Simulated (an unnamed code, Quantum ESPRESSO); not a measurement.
# STM maps of 1T-PtSeTe, 1 layer, part 2 of 5

Aim: filled- and empty-state images of 1T-PtSeTe, 1 layer in the Tersoff-Hamann picture.

Quantum ESPRESSO 7.5; plane-wave DFT, PBEsol, GBRV ultrasoft pseudopotentials; geometry and cross-check by the unnamed code with PAW datasets.

So far. Step 2 (Relaxation with the unnamed code): The relaxation lowers the energy by 177 meV an atom.

## 3. Ground state

The faces differ, yet the run goes without a dipole correction: the window maps sit close to the surface, but its vacuum levels are no clean work functions.

Level of this step: plane-wave DFT, PBEsol, GBRV ultrasoft pseudopotentials (Quantum ESPRESSO 7.5).

scf.in

```
&control
  prefix = 'scf'
  outdir = './out'
  pseudo_dir = './pseudo'
  calculation = 'scf'
  tprnfor = .true.
/
&system
  ibrav = 0
  nat = 3
  ntyp = 3
  ecutwfc = 40
  ecutrho = 200
  occupations = 'smearing'
  smearing = 'gaussian'
  degauss = 0.01
/
&electrons
  conv_thr = 1e-07
  mixing_beta = 0.4
  electron_maxstep = 120
  mixing_mode = 'local-TF'
/
ATOMIC_SPECIES
  Te  127.6000  te_pbesol_v1.uspp.F.UPF
  Pt  195.0840  pt_pbesol_v1.4.uspp.F.UPF
  Se  78.9710  se_pbesol_v1.uspp.F.UPF
CELL_PARAMETERS angstrom
  3.88499999999853 0.00000000000000 0.00000000000000
  -1.94249999999927 3.36450869370127 0.00000000000000
  0.00000000000000 0.00000000000000 18.33232548110000
ATOMIC_POSITIONS crystal
  Te  0.666666666667 0.333333333333 0.428729655179
  Pt  -0.000000000000 0.000000000000 0.505759685963
  Se  0.333333333333 0.666666666667 0.576178398258
K_POINTS automatic
  12 12 1 0 0 0
```

Command:

```
> OMP_NUM_THREADS=1 mpirun -n 4 pw.x -nk 4 -in scf.in > scf.out
```

The program printed:

```text
Program PWSCF v.7.5 starts
[citation notice left out]

     Parallel version (MPI & OpenMP), running on       4 processor cores
     Number of MPI processes:                 4
     Threads/MPI process:                     1

     MPI processes distributed on     1 nodes
[...]
Current dimensions of program PWSCF are:
     Max number of different atomic species (ntypx) = 10
     Max number of k-points (npk) =  40000
     Max angular momentum in pseudopotentials (lmaxx) =  4
     Message from routine setup:
     using ibrav=0 with symmetry is DISCOURAGED, use correct ibrav instead

     K-points division:     npool     =       4
     Subspace diagonalization in iterative solution of the eigenvalue problem:
     a serial algorithm will be used

     G-vector sticks info
     --------------------
     sticks:   dense  smooth     PW     G-vecs:    dense   smooth      PW
     Sum         745     595    169                77435    55333    8801

     Using Slab Decomposition

     bravais-lattice index     =            0
     lattice parameter (alat)  =       7.3416  a.u.
     unit-cell volume          =    1617.0626 (a.u.)^3
     number of atoms/cell      =            3
     number of atomic types    =            3
     number of electrons       =        28.00
     number of Kohn-Sham states=           18
     kinetic-energy cutoff     =      40.0000  Ry
     charge density cutoff     =     200.0000  Ry
     scf convergence threshold =      1.0E-07
     mixing beta               =       0.4000
     number of iterations used =            8  local-TF  mixing
     Exchange-correlation= SLA  PW   PSX  PSC
                           (   1   4  10   8   0   0   0)

     celldm(1)=   7.341586  celldm(2)=   0.000000  celldm(3)=   0.000000
     celldm(4)=   0.000000  celldm(5)=   0.000000  celldm(6)=   0.000000

     crystal axes: (cart. coord. in units of alat)
               a(1) = (   1.000000   0.000000   0.000000 )
               a(2) = (  -0.500000   0.866025   0.000000 )
               a(3) = (   0.000000   0.000000   4.718745 )

     reciprocal axes: (cart. coord. in units 2 pi/alat)
               b(1) = (  1.000000  0.577350 -0.000000 )
               b(2) = (  0.000000  1.154701  0.000000 )
               b(3) = (  0.000000 -0.000000  0.211921 )

     PseudoPot. # 1 for Te read from file:
     ./pseudo/te_pbesol_v1.uspp.F.UPF
     Pseudo is Ultrasoft + core correction, Zval =  6.0
     Generated by new atomic code, or converted to UPF format
     Using radial grid of  891 points,  5 beta functions with:
                l(1) =   0
                l(2) =   0
                l(3) =   1
                l(4) =   1
                l(5) =   2
     Q(r) pseudized with  6 coefficients,  rinner =    1.800   1.800   1.800
                                                       1.800   1.800

     PseudoPot. # 2 for Pt read from file:
     ./pseudo/pt_pbesol_v1.4.uspp.F.UPF
     Pseudo is Ultrasoft + core correction, Zval = 16.0
     Generated by new atomic code, or converted to UPF format
     Using radial grid of  985 points,  6 beta functions with:
                l(1) =   0
                l(2) =   0
                l(3) =   1
                l(4) =   1
                l(5) =   2
                l(6) =   2
     Q(r) pseudized with  8 coefficients,  rinner =    1.300   1.300   1.300
                                                       1.300   1.300

     PseudoPot. # 3 for Se read from file:
     ./pseudo/se_pbesol_v1.uspp.F.UPF
     Pseudo is Ultrasoft + core correction, Zval =  6.0
     Generated by new atomic code, or converted to UPF format
     Using radial grid of  877 points,  6 beta functions with:
                l(1) =   0
                l(2) =   0
                l(3) =   1
                l(4) =   1
                l(5) =   2
                l(6) =   2
     Q(r) pseudized with  8 coefficients,  rinner =    1.300   1.300   1.300
                                                       1.300   1.300

     atomic species   valence    mass     pseudopotential
     Te                6.00   127.60000     Te( 1.00)
     Pt               16.00   195.08400     Pt( 1.00)
     Se                6.00    78.97100     Se( 1.00)

      6 Sym. Ops. (no inversion) found

   Cartesian axes

     site n.     atom                  positions (alat units)
         1        Te     tau(   1) = (   0.5000000   0.2886751   2.0230660  )
         2        Pt     tau(   2) = (   0.0000000   0.0000000   2.3865511  )
         3        Se     tau(   3) = (  -0.0000000   0.5773503   2.7188391  )

     number of k points=    19  Gaussian smearing, width (Ry)=  0.0100
                       cart. coord. in units 2pi/alat
        k(    1) = (   0.0000000   0.0000000   0.0000000), wk =   0.0138889
        k(    2) = (   0.0000000   0.0962250   0.0000000), wk =   0.0833333
        k(    3) = (   0.0000000   0.1924501   0.0000000), wk =   0.0833333
        k(    4) = (   0.0000000   0.2886751   0.0000000), wk =   0.0833333
        k(    5) = (   0.0000000   0.3849002   0.0000000), wk =   0.0833333
        k(    6) = (   0.0000000   0.4811252   0.0000000), wk =   0.0833333
        k(    7) = (   0.0000000  -0.5773503   0.0000000), wk =   0.0416667
        k(    8) = (   0.0833333   0.1443376   0.0000000), wk =   0.0833333
        k(    9) = (   0.0833333   0.2405626   0.0000000), wk =   0.1666667
        k(   10) = (   0.0833333   0.3367877   0.0000000), wk =   0.1666667
[...]
k(   19) = (   0.3333333   0.5773503   0.0000000), wk =   0.0277778

     Dense  grid:    77435 G-vectors     FFT dimensions: (  36,  36, 160)

     Smooth grid:    55333 G-vectors     FFT dimensions: (  30,  30, 144)

     Initial potential from superposition of free atoms

     starting charge      27.4997, renormalised to      28.0000

     negative rho (up, down):  1.819E-01 0.000E+00
     Starting wfcs are   20 randomized atomic wfcs

     Self-consistent Calculation

     iteration #  1     ecut=    40.00 Ry     beta= 0.40
     Davidson diagonalization with overlap
     ethr =  1.00E-02,  avg # of iterations =  4.8

     negative rho (up, down):  1.663E-01 0.000E+00

     total energy              =    -280.35311324 Ry
     estimated scf accuracy    <       1.94748636 Ry

     iteration #  2     ecut=    40.00 Ry     beta= 0.40
[...]
negative rho (up, down):  1.609E-01 0.000E+00

[...]
total energy              =    -280.25646112 Ry
     estimated scf accuracy    <       0.48170135 Ry

     iteration #  3     ecut=    40.00 Ry     beta= 0.40
[...]
negative rho (up, down):  1.718E-01 0.000E+00

[...]
total energy              =    -280.34694746 Ry
     estimated scf accuracy    <       0.02643979 Ry

     iteration #  4     ecut=    40.00 Ry     beta= 0.40
[...]
negative rho (up, down):  1.774E-01 0.000E+00

[...]
total energy              =    -280.35047014 Ry
     estimated scf accuracy    <       0.01377380 Ry

     iteration #  5     ecut=    40.00 Ry     beta= 0.40
[...]
negative rho (up, down):  1.738E-01 0.000E+00

[...]
total energy              =    -280.35031730 Ry
     estimated scf accuracy    <       0.00263082 Ry

     iteration #  6     ecut=    40.00 Ry     beta= 0.40
[...]
negative rho (up, down):  1.721E-01 0.000E+00

[...]
total energy              =    -280.35092558 Ry
     estimated scf accuracy    <       0.00048637 Ry

     iteration #  7     ecut=    40.00 Ry     beta= 0.40
[...]
negative rho (up, down):  1.717E-01 0.000E+00

[...]
total energy              =    -280.35096165 Ry
     estimated scf accuracy    <       0.00009391 Ry

     iteration #  8     ecut=    40.00 Ry     beta= 0.40
[...]
negative rho (up, down):  1.704E-01 0.000E+00

[...]
total energy              =    -280.35094263 Ry
     estimated scf accuracy    <       0.00004830 Ry

     iteration #  9     ecut=    40.00 Ry     beta= 0.40
[...]
negative rho (up, down):  1.702E-01 0.000E+00

[...]
total energy              =    -280.35095153 Ry
     estimated scf accuracy    <       0.00000963 Ry

     iteration # 10     ecut=    40.00 Ry     beta= 0.40
[...]
negative rho (up, down):  1.699E-01 0.000E+00

[...]
total energy              =    -280.35094980 Ry
     estimated scf accuracy    <       0.00001001 Ry

     iteration # 11     ecut=    40.00 Ry     beta= 0.40
[...]
negative rho (up, down):  1.698E-01 0.000E+00

[...]
total energy              =    -280.35095114 Ry
     estimated scf accuracy    <       0.00000061 Ry

     iteration # 12     ecut=    40.00 Ry     beta= 0.40
[...]
negative rho (up, down):  1.698E-01 0.000E+00

[...]
total energy              =    -280.35095122 Ry
     estimated scf accuracy    <       0.00000050 Ry

     iteration # 13     ecut=    40.00 Ry     beta= 0.40
[...]
negative rho (up, down):  1.697E-01 0.000E+00

[...]
End of self-consistent calculation

          k = 0.0000 0.0000 0.0000 (  6951 PWs)   bands (ev):

   -53.7865 -53.7865 -53.7323 -14.4454 -12.3820  -5.9547  -5.9475  -5.9475
    -3.9672  -3.9672  -2.5719  -1.5035  -0.9536  -0.9536   1.7294   1.7294
     2.9456   3.8363

          k = 0.0000 0.0962 0.0000 (  6945 PWs)   bands (ev):

   -53.7870 -53.7866 -53.7322 -14.3807 -12.3732  -5.9908  -5.9071  -5.8585
    -4.0502  -4.0092  -2.7281  -1.4376  -1.0811  -0.9837   1.1966   1.6099
     3.2075   4.0458

          k = 0.0000 0.1925 0.0000 (  6931 PWs)   bands (ev):

   -53.7882 -53.7869 -53.7320 -14.1981 -12.3447  -6.0116  -5.7990  -5.6709
    -4.3593  -4.0971  -3.1075  -1.4870  -1.1354  -1.0985   0.3362   1.4040
     3.6918   4.3041

          k = 0.0000 0.2887 0.0000 (  6921 PWs)   bands (ev):

   -53.7898 -53.7873 -53.7318 -13.9351 -12.2891  -6.0143  -5.6655  -5.4900
    -4.8418  -4.1376  -3.3771  -1.8761  -1.4881  -1.2477   0.0753   1.3108
     3.6871   4.2241

          k = 0.0000 0.3849 0.0000 (  6921 PWs)   bands (ev):

   -53.7915 -53.7877 -53.7315 -13.6611 -12.1954  -6.2867  -5.5682  -5.5198
    -4.7940  -4.0322  -3.4535  -2.5718  -1.9955  -1.6772   0.4656   1.3337
     3.1256   4.7423

          k = 0.0000 0.4811 0.0000 (  6888 PWs)   bands (ev):

   -53.7927 -53.7880 -53.7313 -13.4622 -12.0778  -6.8137  -5.5319  -5.2606
    -4.6143  -3.7599  -3.3705  -3.2089  -2.5338  -2.1277   0.8699   1.3859
     2.8327   4.6116

[...]
the Fermi energy is    -0.4561 ev

!    total energy              =    -280.35095132 Ry
     estimated scf accuracy    <       0.00000006 Ry
     smearing contrib. (-TS)   =      -0.00000000 Ry
     internal energy E=F+TS    =    -280.35095132 Ry

     The total energy is F=E-TS. E is the sum of the following terms:
     one-electron contribution =    -858.41800031 Ry
     hartree contribution      =     432.90286118 Ry
     xc contribution           =    -100.32956119 Ry
     ewald contribution        =     245.49374900 Ry

     convergence has been achieved in  13 iterations

     negative rho (up, down):  1.697E-01 0.000E+00

     Forces acting on atoms (cartesian axes, Ry/au):

     atom    1 type  1   force =     0.00000000    0.00000000    0.00984550
     atom    2 type  2   force =     0.00000000    0.00000000    0.00728329
     atom    3 type  3   force =     0.00000000    0.00000000   -0.01712879

     Total force =     0.021056     Total SCF correction =     0.000225

[...]
=------------------------------------------------------------------------------=
   JOB DONE.
=------------------------------------------------------------------------------=
```

This step gave:

* free energy: -3814.3690 eV
* Fermi energy: -0.4561 eV

Routines nest. By routine:

```
  routine  calls
    PWSCF      1
electrons      1
  c_bands     13
  cegterg     65
    h_psi    367
     fftw   7136
 vloc_psi    367
  mix_rho     13
 sum_band     13
     ffts   1503
     newd     14
 init_run      1
 v_of_rho     14
   calbec    452
```

## 4. Electrostatic potential

The electrostatic potential (plot_num = 11) is written and averaged over planes.

pot.in

```
&inputpp
  prefix = 'scf'
  outdir = './out'
  filplot = 'pot.dat'
  plot_num = 11
/
```

Command:

```
> OMP_NUM_THREADS=1 mpirun -n 4 pp.x -in pot.in > pot.out
```

The program printed:

```text
[banner, memory and clock lines left out]
Program POST-PROC v.7.5 starts

          URL

     ./out/scf.save/

     IMPORTANT: XC functional enforced from input :
     Exchange-correlation= PBESOL
                           (   1   4  10   8   0   0   0)
     Any further DFT definition will be discarded
     Please, verify this is what you really want

     negative rho (up, down):  1.697E-01 0.000E+00

     Calling punch_plot, plot_num =  11
     Writing data to file  pot.dat
     Message from routine chdens:
     namelist plot not found or invalid, exiting
```

Numbers from this step:

```
slope of the potential above                                          : -0.05741 eV/Å
upper vacuum line continued to the top atoms, over the Fermi level    : 5.241 eV
slope of the potential below                                          : -0.05761 eV/Å
lower vacuum line continued to the bottom atoms, over the Fermi level : 4.342 eV
```

Electrostatic potential energy of an electron; zero at the Fermi level, which the smearing puts inside the gap. Potential energy, planar mean against z:

z (Å), potential energy, planar mean (eV) and a bar from the least value:
```
        0        4.8 #################
        1        4.7 #################
        2        4.7 #################
        3        4.6 #################
        4        4.6 #################
        5        4.5 #################
        6        4.1 #################
        7        1.3 #############
        8       16.8 ##############################
        9      -11.4 
       10       -7.6 ####
       11       -4.9 #######
       12        4.6 #################
       13        5.1 ##################
       14        5.0 ##################
       15        5.0 #################
       16        4.9 #################
       17        4.9 #################
       18        4.8 #################
```

The vacuum slopes by 57 meV/Å, alike on both sides: the field of the images of an uncorrected polar slab, so these levels are no clean work functions.

## 5. Denser mesh at fixed density

An energy window needs more k-points and empty bands than the ground state, and tightly converged tails in the vacuum.

nscf.in, as its differences from the input of step 3:

```diff
@@ -1,7 +1,6 @@
 &control
-  prefix = 'scf'
+  prefix = 'nscf'
   outdir = './out'
   pseudo_dir = './pseudo'
-  calculation = 'scf'
-  tprnfor = .true.
+  calculation = 'nscf'
 /
@@ -16,5 +15,6 @@
   degauss = 0.01
+  nbnd = 21
 /
 &electrons
-  conv_thr = 1e-07
+  conv_thr = 1e-09
   mixing_beta = 0.4
@@ -22,2 +22,3 @@
   mixing_mode = 'local-TF'
+  diago_full_acc = .true.
 /
@@ -36,2 +37,2 @@
 K_POINTS automatic
-  12 12 1 0 0 0
+  18 18 1 0 0 0
```

Command:

```
> cp -r out/scf.save out/nscf.save
> cp out/scf.xml out/nscf.xml
> OMP_NUM_THREADS=1 mpirun -n 4 pw.x -nk 1 -in nscf.in > nscf.out
```

The program printed:

```text
[banner, memory and clock lines left out]
Program PWSCF v.7.5 starts
[citation notice left out]

[...]
Message from routine setup:
[...]
bravais-lattice index     =            0
     lattice parameter (alat)  =       7.3416  a.u.
     unit-cell volume          =    1617.0626 (a.u.)^3
     number of atoms/cell      =            3
     number of atomic types    =            3
     number of electrons       =        28.00
     number of Kohn-Sham states=           21
     kinetic-energy cutoff     =      40.0000  Ry
     charge density cutoff     =     200.0000  Ry
     Exchange-correlation= SLA  PW   PSX  PSC
                           (   1   4  10   8   0   0   0)

[...]
PseudoPot. # 1 for Te read from file:
     ./pseudo/te_pbesol_v1.uspp.F.UPF
     Pseudo is Ultrasoft + core correction, Zval =  6.0
     Generated by new atomic code, or converted to UPF format
     Using radial grid of  891 points,  5 beta functions with:
                l(1) =   0
                l(2) =   0
                l(3) =   1
                l(4) =   1
                l(5) =   2
     Q(r) pseudized with  6 coefficients,  rinner =    1.800   1.800   1.800
                                                       1.800   1.800

     PseudoPot. # 2 for Pt read from file:
     ./pseudo/pt_pbesol_v1.4.uspp.F.UPF
     Pseudo is Ultrasoft + core correction, Zval = 16.0
     Generated by new atomic code, or converted to UPF format
     Using radial grid of  985 points,  6 beta functions with:
                l(1) =   0
                l(2) =   0
                l(3) =   1
                l(4) =   1
                l(5) =   2
                l(6) =   2
     Q(r) pseudized with  8 coefficients,  rinner =    1.300   1.300   1.300
                                                       1.300   1.300

     PseudoPot. # 3 for Se read from file:
     ./pseudo/se_pbesol_v1.uspp.F.UPF
     Pseudo is Ultrasoft + core correction, Zval =  6.0
     Generated by new atomic code, or converted to UPF format
     Using radial grid of  877 points,  6 beta functions with:
                l(1) =   0
                l(2) =   0
                l(3) =   1
                l(4) =   1
                l(5) =   2
                l(6) =   2
     Q(r) pseudized with  8 coefficients,  rinner =    1.300   1.300   1.300
                                                       1.300   1.300

     atomic species   valence    mass     pseudopotential
     Te                6.00   127.60000     Te( 1.00)
     Pt               16.00   195.08400     Pt( 1.00)
     Se                6.00    78.97100     Se( 1.00)

      6 Sym. Ops. (no inversion) found

[...]
number of k points=    37  Gaussian smearing, width (Ry)=  0.0100
[...]
Dense  grid:    77435 G-vectors     FFT dimensions: (  36,  36, 160)

     Smooth grid:    55333 G-vectors     FFT dimensions: (  30,  30, 144)

     The potential is recalculated from file :
     ./out/nscf.save/charge-density

     negative rho (up, down):  1.697E-01 0.000E+00
     Starting wfcs are   20 randomized atomic wfcs +    1 random wfcs

     Band Structure Calculation
     Davidson diagonalization with overlap
     c_bands:  1 eigenvalues not converged
     c_bands:  1 eigenvalues not converged
     c_bands:  1 eigenvalues not converged
     c_bands:  1 eigenvalues not converged

     ethr =  3.57E-12,  avg # of iterations =100.8

     End of band structure calculation

          k = 0.0000 0.0000 0.0000 (  6951 PWs)   bands (ev):

   -53.7909 -53.7909 -53.7367 -14.4483 -12.3845  -5.9577  -5.9512  -5.9512
    -3.9712  -3.9712  -2.5752  -1.5060  -0.9563  -0.9563   1.7264   1.7264
     2.9432   3.8347   4.0329   4.3050   5.4555

          k = 0.0000 0.0642 0.0000 (  6941 PWs)   bands (ev):

   -53.7911 -53.7909 -53.7367 -14.4193 -12.3806  -5.9831  -5.9330  -5.9027
    -4.0068  -3.9907  -2.6445  -1.4738  -1.0231  -0.9682   1.4589   1.6690
     3.0725   3.9496   4.0913   4.4630   5.4670

[...]
the Fermi energy is    -0.4624 ev
     (compare with:    -0.4561 eV, computed in scf)

[...]
```

This step gave:

| Item | Value |
| --- | --- |
| Fermi energy | -0.4624 eV |

Routines nest. By routine:

| routine | calls |
| --- | --- |
| PWSCF | 1 |
| electrons | 1 |
| c_bands | 1 |
| cegterg | 200 |
| h_psi | 3968 |
| vloc_psi | 3968 |
| fftw | 106008 |
| h_psi:calbec | 3968 |
| calbec | 3968 |
| add_vuspsi | 3968 |
| s_psi | 3968 |
| cdiaghg | 3768 |
| init_run | 1 |
| g_psi | 3731 |

[end of part 2 of 5]

[Logs are printed without paths, hosts, clocks, repeated set-up lines and the standing remarks that a program may print on its own settings, such as how far it seeks lower states.]

[Hosts, paths, dates, database ids (printed as entryN), source tags and the programs' standing remarks are cut or masked in the printed files.]

[Maps of the electrostatic potential energy from the unnamed code leave out the sawtooth potential of an applied field or a dipole correction, so their vacuum need not be flat; planar profiles and work functions include it.]
